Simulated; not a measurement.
# MgO (001) on TaN(001): work function and capacitance

Aim: how a film of MgO (001) changes the work function of TaN(001), and how thick it looks to a field.

Program: an electronic-structure code. Level of theory: plane-wave DFT, PBE, built-in PAW, in the first sound run; inputs show where later runs differ. Results are calculated unless marked as measured.

## 1. The starting structure

The cell holds 8 atoms: 4 Ta and 4 N. Cell: a = 2.977 Å, b = 2.977 Å, c = 24.670 Å, α = 90.0°, β = 90.0°, γ = 90.0°. Vacuum lies along c.

As a file:

```xyz
8
Lattice="2.9769 0.0000 0.0000 0.0000 2.9769 0.0000 0.0000 0.0000 24.6703" Properties=species:S:1:pos:R:3
Ta    1.4885    1.4885    9.0000
N     0.0000    0.0000    9.0000
Ta    0.0000    0.0000   11.2234
N     1.4885    1.4885   11.2234
Ta    1.4885    1.4885   13.4469
N     0.0000    0.0000   13.4469
Ta    0.0000    0.0000   15.6703
N     1.4885    1.4885   15.6703
```

## 2. The bare metal

The metal alone, strained to the film's lattice, gives the work function from which the change is counted. The dipole correction removes the false field that a one-sided slab makes across the periodic vacuum, so each face gets a flat vacuum level of its own.

File input.yaml:

```yaml
crystal:
  lattice:
    - [2.97691955, 0.0, 0.0]
    - [0.0, 2.97691955, 0.0]
    - [0.0, 0.0, 24.6703265459]
  atoms:
    - { symbol: Ta, position: [0.5, 0.5, 0.3648107366] }
    - { symbol: "N", position: [0.0, 0.0, 0.3648107366] }
    - { symbol: Ta, position: [0.0, 0.0, 0.4549369122] }
    - { symbol: "N", position: [0.5, 0.5, 0.4549369122] }
    - { symbol: Ta, position: [0.5, 0.5, 0.5450630878] }
    - { symbol: "N", position: [0.0, 0.0, 0.5450630878] }
    - { symbol: Ta, position: [0.0, 0.0, 0.6351892634] }
    - { symbol: "N", position: [0.5, 0.5, 0.6351892634] }
kpoints:
  mp_grid: { grid: [12, 12, 1] }
hamiltonian:
  xc: pbe
scf:
  occupations: { method: fermi_dirac, width: 0.1 }
  convergence: { dr2_threshold: 1.0e-09 }
efield:
  axis: 3
  dipole_correction: true
  ramp_position: 0.97
  ramp_width: 0.06
relax:
  f_tol: 0.01
  max_steps: 90
  constraints: [{ sites: [0, 1, 2, 3] }]
output:
  write_potential: true
  write_density: true
  volumetric_format: npy
```

The run is started by

```sh
$ dft run input.yaml --threads 4 --pin off --max-ram 8192MiB --backend cpu --events-out ev --progress --plain --runs-dir out
```

Numbers of over 12 decimals in the logs are rounded to 6 here.

The program printed:

```text
Engine: dft, x86_64-unknown-linux-gnu
Pseudopotentials: kind: paw
Pseudopotential: Ta, paw, valence charge 13, recommended cutoff 420 eV (normal), Ta.paw
Pseudopotential: N, paw, valence charge 5, recommended cutoff 420 eV (normal), N.paw
Functional definition: PBE
  parameter kappa = 0.804
  parameter beta = 0.066725
  exchange = pbe_x(kappa = kappa, mu = beta*pi^2/3)
  correlation = pbe_c(beta = beta)
Crystal: 8 atoms, lattice volume = 218.630 Å³
Basis set: ecut = 420 eV, 4135 PW (Γ), exchange–correlation on 40×40×360 points (8 copies of the dense FFT grid, shifted against one another)
Bands: 44, of which v1, the nominal top of the filled ones, is band 36 counted from 1 (35 counted from 0)
Symmetry: 8 space group operations
k-points: 28 of 144
Non-local potential: Ta, projectors of the file, l = 0: 3, l = 1: 2, l = 2: 2, l = 3: 1
Non-local potential: N, projectors of the file, l = 0: 2, l = 1: 2, l = 2: 1
PAW form: soft (Blöchl's): semilocal exchange-correlation on the pseudo side does not see the compensation charge
PAW one-centre angular grid: Ta, 590 points (default); XC on 64 Gauss nodes
PAW one-centre angular grid: N, 110 points (default); XC on 64 Gauss nodes
Initial density: superposition of atomic densities (neutral atoms: chi_scale 0, normalization atom), corrected by the library's trained network
Initial wavefunctions: pseudopotential atomic-orbital guess
Functional: x = pbe(κ = 0.804, μ = 0.219515), c = pbe(β = 0.066725)
SCF iter   1: F=—  HF=-41269.555711 eV  |F-HF|=—  |Δ(HF+E_count)|=         —  Δρ=5.68e-3  dr2=3.39e-1  ethr=1.77e-3  p=0.000 e·Å  D=1.55e-13 V/Å  ΔV_dip=-0.00 eV  dr2_dipole=4.01e-6  V_vac-E_F(+/−)=3.53/3.53 eV  ⟨swp⟩=8.7  Hψ=6118  notcnv=0
efield: sawtooth ramp at fractional position 0.9700 (set: `efield.ramp_position`, or a place that a band, a saddle search or an elastic batch's reference lends), width 0.0600; the density the first Hamiltonian is built on has a dipole p = 0.000 e·Å; the dipole correction subtracts the counter field D = 1.55e-13 V/Å, which shifts the + side's vacuum level by -0.00 eV against the − side's; the planar-averaged density in the ramp window peaks in size at 1.8e-6 e/Å³
preconditioner: auto → LDOS  [metal: Δε(μ)=0.058 eV  Ē_g=9.533 eV  σ=0.100 eV  W_gap=0.14  n_scr=44 (ndim 8)  ℏωp=15.9 eV  f_vac=0.570  D(μ)=3.97/eV (n_scr^D=14)  β→1.0]
SCF iter   2: F=—  HF=-41269.532904 eV  |F-HF|=—  |Δ(HF+E_count)|=   2.28e-2  Δρ=2.14e-3  dr2=1.23e-2  ethr=4.71e-4  p=0.000 e·Å  D=3.81e-5 V/Å  ΔV_dip=-0.00 eV  dr2_dipole=5.46e-6  V_vac-E_F(+/−)=3.65/3.65 eV  ⟨swp⟩=2.2  Hψ=1984  notcnv=0
SCF iter   3: F=—  HF=-41269.531430 eV  |F-HF|=—  |Δ(HF+E_count)|=   1.47e-3  Δρ=6.43e-4  dr2=1.01e-3  ethr=1.71e-5  p=0.000 e·Å  D=2.42e-6 V/Å  ΔV_dip=-0.00 eV  dr2_dipole=5.88e-8  V_vac-E_F(+/−)=3.69/3.69 eV  ⟨swp⟩=3.2  Hψ=2440  notcnv=0
SCF iter   4: F=—  HF=-41269.531328 eV  |F-HF|=—  |Δ(HF+E_count)|=   1.01e-4  Δρ=1.36e-4  dr2=1.76e-4  ethr=1.41e-6  p=0.000 e·Å  D=4.69e-7 V/Å  ΔV_dip=-0.00 eV  dr2_dipole=4.40e-9  V_vac-E_F(+/−)=3.71/3.71 eV  ⟨swp⟩=2.4  Hψ=2068  notcnv=0
SCF iter   5: F=—  HF=-41269.531325 eV  |F-HF|=—  |Δ(HF+E_count)|=   3.61e-6  Δρ=7.86e-5  dr2=2.72e-5  ethr=2.44e-7  p=0.000 e·Å  D=7.92e-10 V/Å  ΔV_dip=-0.00 eV  dr2_dipole=5.76e-10  V_vac-E_F(+/−)=3.73/3.73 eV  ⟨swp⟩=2.8  Hψ=1990  notcnv=0
SCF iter   6: F=—  HF=-41269.531047 eV  |F-HF|=—  |Δ(HF+E_count)|=   2.78e-4  Δρ=2.08e-5  dr2=2.07e-6  ethr=3.77e-8  p=-0.000 e·Å  D=-9.33e-8 V/Å  ΔV_dip=0.00 eV  dr2_dipole=2.79e-12  V_vac-E_F(+/−)=3.74/3.74 eV  ⟨swp⟩=2.8  Hψ=2362  notcnv=0
SCF iter   7: F=—  HF=-41269.530880 eV  |F-HF|=—  |Δ(HF+E_count)|=   1.67e-4  Δρ=7.18e-6  dr2=3.26e-7  ethr=2.88e-9  p=-0.000 e·Å  D=-9.90e-8 V/Å  ΔV_dip=0.00 eV  dr2_dipole=1.09e-11  V_vac-E_F(+/−)=3.74/3.74 eV  ⟨swp⟩=2.9  Hψ=2431  notcnv=0
SCF iter   8: F=—  HF=-41269.530881 eV  |F-HF|=—  |Δ(HF+E_count)|=   1.58e-7  Δρ=2.88e-6  dr2=2.99e-8  ethr=4.53e-10  p=-0.000 e·Å  D=-7.63e-8 V/Å  ΔV_dip=0.00 eV  dr2_dipole=9.64e-12  V_vac-E_F(+/−)=3.74/3.74 eV  ⟨swp⟩=2.9  Hψ=2161  notcnv=0
SCF iter   9: F=—  HF=-41269.530881 eV  |F-HF|=—  |Δ(HF+E_count)|=   3.82e-8  Δρ=6.25e-7  dr2=2.92e-9  ethr=4.15e-11  p=-0.000 e·Å  D=-1.39e-8 V/Å  ΔV_dip=0.00 eV  dr2_dipole=1.49e-13  V_vac-E_F(+/−)=3.74/3.74 eV  ⟨swp⟩=3.4  Hψ=2627  notcnv=0
SCF iter  10: F=-41269.530881 eV  HF=-41269.530881 eV  |F-HF|=7.28e-11  |Δ(HF+E_count)|=  7.79e-10  Δρ=1.34e-7  dr2=3.70e-11  ethr=1.39e-12  p=-0.000 e·Å  D=-8.38e-9 V/Å  ΔV_dip=0.00 eV  dr2_dipole=1.48e-14  V_vac-E_F(+/−)=3.74/3.74 eV  ⟨swp⟩=10.8  Hψ=9154  notcnv=0
SCF 1 converged in 10 iterations: F = -41269.530881 eV  dr2 = 3.70e-11
  greatest PAW one-centre occupation: 0.999 electrons in one spin orbital (limit 2), on the Ta atom at site 2 (counted from 0), in its partial waves of l = 0
relax step   1: F+E_penalty+E_count = -41269.53088058 eV  Δ(F+E_penalty+E_count) = +0.000e0 eV  max|allowed force component| = 1.663e0 eV/Å  Δτ_max = 0.0000 Å  (10 SCF iters, accepted)
Initial density: handed on by an earlier stage of this run
Initial wavefunctions: those handed on with the density
iter 1 solved again at ethr=1.42e-3 eV; its pass at ethr=3.10e-3 eV (dr2=1.02e0 eV) is discarded
SCF iter   1: F=—  HF=-41270.048494 eV  |F-HF|=—  |Δ(HF+E_count)|=         —  Δρ=1.13e-2  dr2=1.09e0  ethr=1.42e-3  p=-0.000 e·Å  D=-1.01e-6 V/Å  ΔV_dip=0.00 eV  dr2_dipole=1.88e-1  V_vac-E_F(+/−)=3.79/3.79 eV  ⟨swp⟩=1.7  Hψ=5027  notcnv=0
efield: sawtooth ramp at fractional position 0.9700 (set: `efield.ramp_position`, or a place that a band, a saddle search or an elastic batch's reference lends), width 0.0600; the density the first Hamiltonian is built on has a dipole p = -0.000 e·Å; the dipole correction subtracts the counter field D = -1.01e-6 V/Å, which shifts the + side's vacuum level by +0.00 eV against the − side's; the planar-averaged density in the ramp window peaks in size at 6.4e-6 e/Å³
preconditioner: auto → LDOS  [metal: Δε(μ)=0.019 eV  Ē_g=9.538 eV  σ=0.100 eV  W_gap=0.05  n_scr=44 (ndim 8)  ℏωp=15.9 eV  f_vac=0.563  D(μ)=3.88/eV (n_scr^D=14)  β→1.0]
SCF iter   2: F=—  HF=-41269.964223 eV  |F-HF|=—  |Δ(HF+E_count)|=   8.43e-2  Δρ=6.04e-3  dr2=1.37e-1  ethr=1.42e-3  p=0.009 e·Å  D=7.53e-3 V/Å  ΔV_dip=-0.19 eV  dr2_dipole=2.47e-2  V_vac-E_F(+/−)=3.62/3.80 eV  ⟨swp⟩=4.0  Hψ=2389  notcnv=0
SCF iter   3: F=—  HF=-41269.934129 eV  |F-HF|=—  |Δ(HF+E_count)|=   3.01e-2  Δρ=9.96e-4  dr2=5.38e-3  ethr=1.91e-4  p=0.016 e·Å  D=1.33e-2 V/Å  ΔV_dip=-0.33 eV  dr2_dipole=7.70e-5  V_vac-E_F(+/−)=3.48/3.81 eV  ⟨swp⟩=2.8  Hψ=2392  notcnv=0
[...]
relax step   7: F+E_penalty+E_count = -41270.13539972 eV  Δ(F+E_penalty+E_count) = -9.353e-3 eV  max|allowed force component| = 1.765e-1 eV/Å  Δτ_max = 0.0786 Å  (10 SCF iters, accepted)
relax step   8: F+E_penalty+E_count = -41270.29287813 eV  Δ(F+E_penalty+E_count) = -1.575e-1 eV  max|allowed force component| = 1.423e0 eV/Å  Δτ_max = 0.1662 Å  (11 SCF iters, accepted)
relax step   9: F+E_penalty+E_count = -41270.58792959 eV  Δ(F+E_penalty+E_count) = -2.951e-1 eV  max|allowed force component| = 1.273e0 eV/Å  Δτ_max = 0.1936 Å  (11 SCF iters, accepted)
relax step  10: F+E_penalty+E_count = -41270.70444400 eV  Δ(F+E_penalty+E_count) = -1.165e-1 eV  max|allowed force component| = 5.922e-1 eV/Å  Δτ_max = 0.1944 Å  (11 SCF iters, accepted)
relax step  11: F+E_penalty+E_count = -41270.70138660 eV  Δ(F+E_penalty+E_count) = +3.057e-3 eV  max|allowed force component| = 4.781e-1 eV/Å  Δτ_max = 0.1961 Å  (12 SCF iters, rejected (line search))
relax step  12: F+E_penalty+E_count = -41270.72825344 eV  Δ(F+E_penalty+E_count) = -2.381e-2 eV  max|allowed force component| = 8.286e-2 eV/Å  Δτ_max = 0.0765 Å  (11 SCF iters, accepted)
relax step  13: F+E_penalty+E_count = -41270.72835655 eV  Δ(F+E_penalty+E_count) = -1.031e-4 eV  max|allowed force component| = 6.006e-2 eV/Å  Δτ_max = 0.0100 Å  (8 SCF iters, accepted)
SCF iter   1: F=—  HF=-41270.729017 eV  |F-HF|=—  |Δ(HF+E_count)|=         —  Δρ=3.70e-4  dr2=1.04e-3  ethr=2.18e-5  p=0.003 e·Å  D=2.65e-3 V/Å  ΔV_dip=-0.07 eV  dr2_dipole=5.36e-4  V_vac-E_F(+/−)=3.55/3.62 eV  ⟨swp⟩=1.9  Hψ=1871  notcnv=0
efield: sawtooth ramp at fractional position 0.9700 (set: `efield.ramp_position`, or a place that a band, a saddle search or an elastic batch's reference lends), width 0.0600; the density the first Hamiltonian is built on has a dipole p = 0.003 e·Å; the dipole correction subtracts the counter field D = 2.65e-3 V/Å, which shifts the + side's vacuum level by -0.07 eV against the − side's; the planar-averaged density in the ramp window peaks in size at 2.8e-6 e/Å³
preconditioner: auto → LDOS  [metal: Δε(μ)=0.041 eV  Ē_g=8.835 eV  σ=0.100 eV  W_gap=0.10  n_scr=44 (ndim 8)  ℏωp=15.9 eV  f_vac=0.535  D(μ)=3.79/eV (n_scr^D=12)  β→1.0]
SCF iter   2: F=—  HF=-41270.728968 eV  |F-HF|=—  |Δ(HF+E_count)|=   4.95e-5  Δρ=2.35e-4  dr2=1.74e-4  ethr=1.44e-6  p=0.004 e·Å  D=3.28e-3 V/Å  ΔV_dip=-0.08 eV  dr2_dipole=1.89e-5  V_vac-E_F(+/−)=3.54/3.62 eV  ⟨swp⟩=2.2  Hψ=1967  notcnv=0
SCF iter   3: F=—  HF=-41270.728940 eV  |F-HF|=—  |Δ(HF+E_count)|=   2.75e-5  Δρ=7.66e-5  dr2=1.51e-5  ethr=2.42e-7  p=0.004 e·Å  D=2.99e-3 V/Å  ΔV_dip=-0.07 eV  dr2_dipole=7.94e-9  V_vac-E_F(+/−)=3.55/3.62 eV  ⟨swp⟩=2.9  Hψ=2057  notcnv=0
SCF iter   4: F=—  HF=-41270.728746 eV  |F-HF|=—  |Δ(HF+E_count)|=   1.94e-4  Δρ=1.62e-5  dr2=5.70e-7  ethr=2.10e-8  p=0.004 e·Å  D=3.03e-3 V/Å  ΔV_dip=-0.07 eV  dr2_dipole=1.41e-8  V_vac-E_F(+/−)=3.55/3.62 eV  ⟨swp⟩=2.6  Hψ=2054  notcnv=0
SCF iter   5: F=—  HF=-41270.728585 eV  |F-HF|=—  |Δ(HF+E_count)|=   1.61e-4  Δρ=4.75e-6  dr2=1.38e-7  ethr=7.91e-10  p=0.004 e·Å  D=3.02e-3 V/Å  ΔV_dip=-0.07 eV  dr2_dipole=3.26e-8  V_vac-E_F(+/−)=3.55/3.62 eV  ⟨swp⟩=2.5  Hψ=2179  notcnv=0
SCF iter   6: F=—  HF=-41270.728585 eV  |F-HF|=—  |Δ(HF+E_count)|=   7.85e-8  Δρ=2.14e-6  dr2=3.56e-8  ethr=1.92e-10  p=0.004 e·Å  D=3.02e-3 V/Å  ΔV_dip=-0.07 eV  dr2_dipole=8.18e-9  V_vac-E_F(+/−)=3.55/3.62 eV  ⟨swp⟩=2.0  Hψ=1665  notcnv=0
SCF iter   7: F=—  HF=-41270.728585 eV  |F-HF|=—  |Δ(HF+E_count)|=   2.81e-8  Δρ=4.85e-7  dr2=2.19e-9  ethr=4.95e-11  p=0.004 e·Å  D=3.02e-3 V/Å  ΔV_dip=-0.07 eV  dr2_dipole=4.30e-10  V_vac-E_F(+/−)=3.55/3.62 eV  ⟨swp⟩=2.0  Hψ=1519  notcnv=0
SCF iter   8: F=-41270.728585 eV  HF=-41270.728585 eV  |F-HF|=2.18e-11  |Δ(HF+E_count)|=  7.57e-10  Δρ=1.44e-7  dr2=1.45e-10  ethr=1.39e-12  p=0.004 e·Å  D=3.02e-3 V/Å  ΔV_dip=-0.07 eV  dr2_dipole=8.38e-12  V_vac-E_F(+/−)=3.55/3.62 eV  ⟨swp⟩=10.2  Hψ=8660  notcnv=0
SCF 14 converged in 8 iterations: F = -41270.728585 eV  dr2 = 1.45e-10
relax step  14: F+E_penalty+E_count = -41270.72858501 eV  Δ(F+E_penalty+E_count) = -2.285e-4 eV  max|allowed force component| = 1.338e-3 eV/Å  Δτ_max = 0.0068 Å  (8 SCF iters, accepted)
NSCF: frozen V_eff on 28 k-points
the band table was solved once a step of the walk had ended and its energy, with any forces and stress, was formed, with the checks that follow a solve (6099 applications of the Hamiltonian). They found nothing against the state; the energy, forces and stress were not computed again (output.eigenvalues in the input reference)
WARN: The output density's exchange-correlation potential varies sharply where the density is thin. Do not read a vacuum level from v_tot or v_xc, or from such a field of the output density. On a cell that repeats whose density bears no net charge and no dipole along the vacuum's axis use v_es (v_loc + v_h of the components); under efield.dipole_correction with no amplitude use v_es + v_field, which holds any externa [...]
SCF converged after 8 iterations
Free energy (F): -41270.728585 eV
Harris-Foulkes:  -41270.728585 eV  (|F-HF|=2.18e-11)
Internal energy: -41270.603758 eV  (E = F + TS)
E sigma→0 (E₀):  -41270.666171 eV
Entropy (-TS):   -0.124827 eV (-15.603 meV/atom)
Fermi energy:    6.137471 eV
Dipole field:    D = 0.003016 V/Å  (p = 0.003644 e·Å, saw-weighted, corrected)
Work function:   Φ+ = 3.5459 eV   Φ− = 3.6203 eV
Levels:          The Fermi level and band energies are counted from a zero that moves with the ramp; work functions are not
--- Per-component energies (eV) ---
  E_band       = -1256.220353
  E_kinetic    = 1991.318821
  E_local      = -79793.109667  (includes V_loc(G=0)·N_el)
  E_nonlocal   = 240.045126
  E_hartree    = 38979.514349
  E_xc         = -1115.866047
  E_vxc        = -1124.027459  (∫ρ·V_xc dr)
  E_paw        = -34096.161921  (= ΣΔE_a)
  E_vpaw       = -529.401623  (= ΣTr[D̂ρ^β])
  E_aug_tail   = 0.001052  (compensation charges beyond the density's cutoff)
  E_efield     = 0.000005  (sawtooth field / dipole correction)
  E_vefield    = -0.077511  (∫n·V_field dr)
  E_ewald      = 32523.654524
  E_smearing   = -0.124827  (= −TS)
  E_closure    = -0.000000  (closes the sum)
  Σ components = -41270.728585   (vs F -41270.728585, Δ=0.00e0)
--- Forces (eV/Å), atoms counted from 1 ---
  atom   1  Ta    -0.00000000     0.00000000     2.06615042
  atom   2  N      0.00000000     0.00000000    -2.03799384
  atom   3  Ta     0.00000000     0.00000000    -0.26985789
  atom   4  N     -0.00000000     0.00000000     0.24309770
  atom   5  Ta     0.00000000     0.00000000    -0.00023584
  atom   6  N      0.00000000     0.00000000    -0.00015167
  atom   7  Ta     0.00000000     0.00000000    -0.00133839
  atom   8  N      0.00000000     0.00000000     0.00033819
  max |Σ_I F_I| component: 8.68e-6 eV/Å
--- Band table (eV; the first three rows and the last of 28) ---
  k-point 0: bands = [... 32 lower, 2.9034, 3.0188, 3.0188, 3.4346, 3.9057, 6.0039, 6.3976, 6.3976, ... 4 higher]
  k-point 1: bands = [... 32 lower, 2.7351, 3.1196, 3.6414, 3.8782, 4.1712, 5.9586, 6.3849, 6.4840, ... 4 higher]
  k-point 2: bands = [... 32 lower, 3.5250, 3.6691, 4.1493, 4.6028, 5.0388, 5.9184, 6.3716, 6.5521, ... 4 higher]
  k-point 27: bands = [... 32 lower, 3.3152, 3.3152, 3.6950, 3.6950, 6.8292, 7.2561, 7.2561, 7.5741, ... 4 higher]
--- Relaxed structure (14 steps of the walk, 13 accepted, 0 SCFs on fresh bases) ---
  F+E_penalty+E_count = -41270.72858501 eV   max|allowed force component| = 1.338e-3 eV/Å
  atoms:
    - { symbol: Ta, position: [0.5, 0.5, 0.3648107366] }
    - { symbol: N, position: [0.0, 0.0, 0.3648107366] }
    - { symbol: Ta, position: [0.0, 0.0, 0.4549369122] }
    - { symbol: N, position: [0.5, 0.5, 0.4549369122] }
    - { symbol: Ta, position: [0.5, 0.5, 0.575402] }
    - { symbol: N, position: [0, 0.0, 0.544034] }
    - { symbol: Ta, position: [0, 0.0, 0.667120] }
    - { symbol: N, position: [0.5, 0.5, 0.682718] }
```

Run time: 3.8 min. Hardware: 4 threads of Intel Xeon at 2.50GHz (Skylake/Cascade Lake), shared host; peak memory 0.64 GiB.

The steps of the relaxation:

```csv
step,energy less that of the first step (eV),largest force component (eV/Å)
1,0.0000,1.6628
2,-0.4022,1.2204
3,-0.5085,1.6117
4,-0.5851,0.1633
5,-0.5922,0.0980
6,-0.5952,0.1117
7,-0.6045,0.1765
8,-0.7620,1.4227
9,-1.0570,1.2729
10,-1.1736,0.5922
11,-1.1705,0.4781
12,-1.1974,0.0829
13,-1.1975,0.0601
14,-1.1977,0.0013
```

Relaxation step 11 was tried and not accepted.

Forces are held to the 8 operations that the run works with; a distortion that breaks them can't arise in this run.

The atoms that moved most (Å):

```csv
atom,dx,dy,dz,length
N8,0.000,0.000,1.173,1.173
Ta7,0.000,0.000,0.788,0.788
Ta5,0.000,0.000,0.748,0.748
N6,0.000,0.000,-0.025,0.025
```

Numbers from this step:

```
energy at zero smearing        : -41270.6662 eV
work function, upper face      : 3.546 eV
work function, lower face      : 3.620 eV
dipole along the normal        : 0.003644 e·Å
step between the vacuum levels : -0.07440 eV
```

Running mean over 2.223 and then 2.105 Å of the planar mean; the ramp of the sawtooth is left out. Table of electron's electrostatic potential energy less the Fermi level by z:

```csv
z (Å),electron's electrostatic potential energy less the Fermi level (eV)
3.5,3.62
4.0,3.61
4.5,3.60
5.0,3.56
5.5,3.46
6.0,3.20
6.5,2.41
7.0,0.448
7.5,-2.88
8.0,-6.74
8.5,-10.4
9.0,-13.0
9.5,-14.2
10.0,-14.5
10.5,-14.4
11.0,-13.9
11.5,-12.7
12.0,-11.2
12.5,-10.3
13.0,-10.3
13.5,-10.9
14.0,-11.6
14.5,-11.9
15.0,-11.8
15.5,-12.0
16.0,-12.3
16.5,-12.0
17.0,-10.2
17.5,-6.78
18.0,-2.97
18.5,0.345
19.0,2.43
19.5,3.26
20.0,3.47
20.5,3.52
21.0,3.54
21.5,3.54
```

The relaxation took 14 steps and lowered the energy by 1.2 eV; the largest force on the free atoms ends at 0.0013 eV/Å.

The work function of the upper face is 3.55 eV.

(Continued in part 2 of 5.)

[Logs are printed without paths, hosts, clocks, repeated set-up lines and the standing remarks that a program may print on its own settings, such as how far it seeks lower states.]

[Hosts, paths, dates, database ids (printed as entryN), source tags and the programs' standing remarks are cut or masked in the printed files.]

[Maps of the electrostatic potential energy from the program leave out the sawtooth potential of an applied field or a dipole correction, so their vacuum need not be flat; planar profiles and work functions include it.]
